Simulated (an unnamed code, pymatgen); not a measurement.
**Powder indexing, worked**

Radiation: neutrons of λ = 1.494 Å. One phase. Its formula is ReCu.

The pattern is calculated, not measured: kinematic powder neutron diffraction, constant wavelength, bound coherent scattering lengths of natural elements, Lorentz factor 1/(sin² θ cos θ), nuclear scattering alone (pymatgen; no thermal factor). Listed are lines of intensity 0.1 or more between 5° and 80°.

```csv
2θ (°),I
37.665,20.9
39.293,25.8
42.686,100.0
55.561,21.4
67.988,31.7
73.565,43.0
```

Q: What are the crystal system, the lattice parameters and the possible space groups?

A cell with hexagonal axes accounts for every line: 1/d² = 4(h² + hk + k²)/(3a²) + l²/c². Least squares over the listed lines gives 4/(3a²) = 0.186735 and 1/c² = 0.050644 Å⁻².

| 2θ (°) | 1/d² obs | hkl | 1/d² calc |
| --- | --- | --- | --- |
| 37.665 | 0.18674 | 100 | 0.18674 |
| 39.293 | 0.20258 | 002 | 0.20258 |
| 42.686 | 0.23738 | 101 | 0.23738 |
| 55.561 | 0.38931 | 102 | 0.38931 |
| 67.988 | 0.56021 | 110 | 0.56021 |
| 73.565 | 0.64253 | 103 | 0.64253 |

Cell: a = 2.6721 Å, c = 4.4436 Å; volume 27.5 Å³.

In the true structure no condition holds for general hkl: the lattice is primitive. The space group sets no further condition on zones or rows. Absences alone leave P3, P-3, P312, P321, P3m1, P31m, P-31m, P-3m1, P6, P-6, P6/m, P622, P6mm, P-6m2, P-62m and P6/mmm; intensities must choose among them. The listed lines don't settle it: they also obey conditions that the true group lacks (for one, hhl: l=2n), since the lines that break them are weak, overlapped or out of range. Groups such as P31c, P-31c, P6_3mc, P-62c, P6_3/mmc, P6_3, P6_3/m and P6_322, each with conditions of its own, can't be excluded from this list.

In the model, 1 formula unit of ReCu fills the cell, 13.7 Å³ a site, density 15.09 g/cm³.

The pattern was computed from this structure, ReCu, P-6m2 (no. 187):

| site | atom | x | y | z | occupancy |
| --- | --- | --- | --- | --- | --- |
| 1b | Re/Cu | 0 | 0 | 1/2 | 0.6/0.4 |
| 1e | Cu/Re | 2/3 | 1/3 | 0 | 0.6/0.4 |

The structure is made up (other elements in a known structure type) and was relaxed with DFT (PBE) in that symmetry; it need not be stable. For this simulation it was changed by hand, without relaxation: 0.4 of the Cu on site 2 is exchanged with Re of site 1.

Measured cost of the runs behind these results (CuRe), all on 4 threads of Arm Neoverse V2, shared host:

| program | run | level | atoms | k-mesh | cutoff | wall time |
| --- | --- | --- | --- | --- | --- | --- |
| pymatgen | neutron powder pattern | – | – | – | – | 1.4 s |
| unnamed code | cell relaxation | PBE, spin-polarised | 2 | 11×11×6 | 420 eV | 14 s |

[Logs are printed without paths, hosts, clocks, repeated set-up lines and the standing remarks that a program may print on its own settings, such as how far it seeks lower states.]

[A formula made up here can match a known compound.]
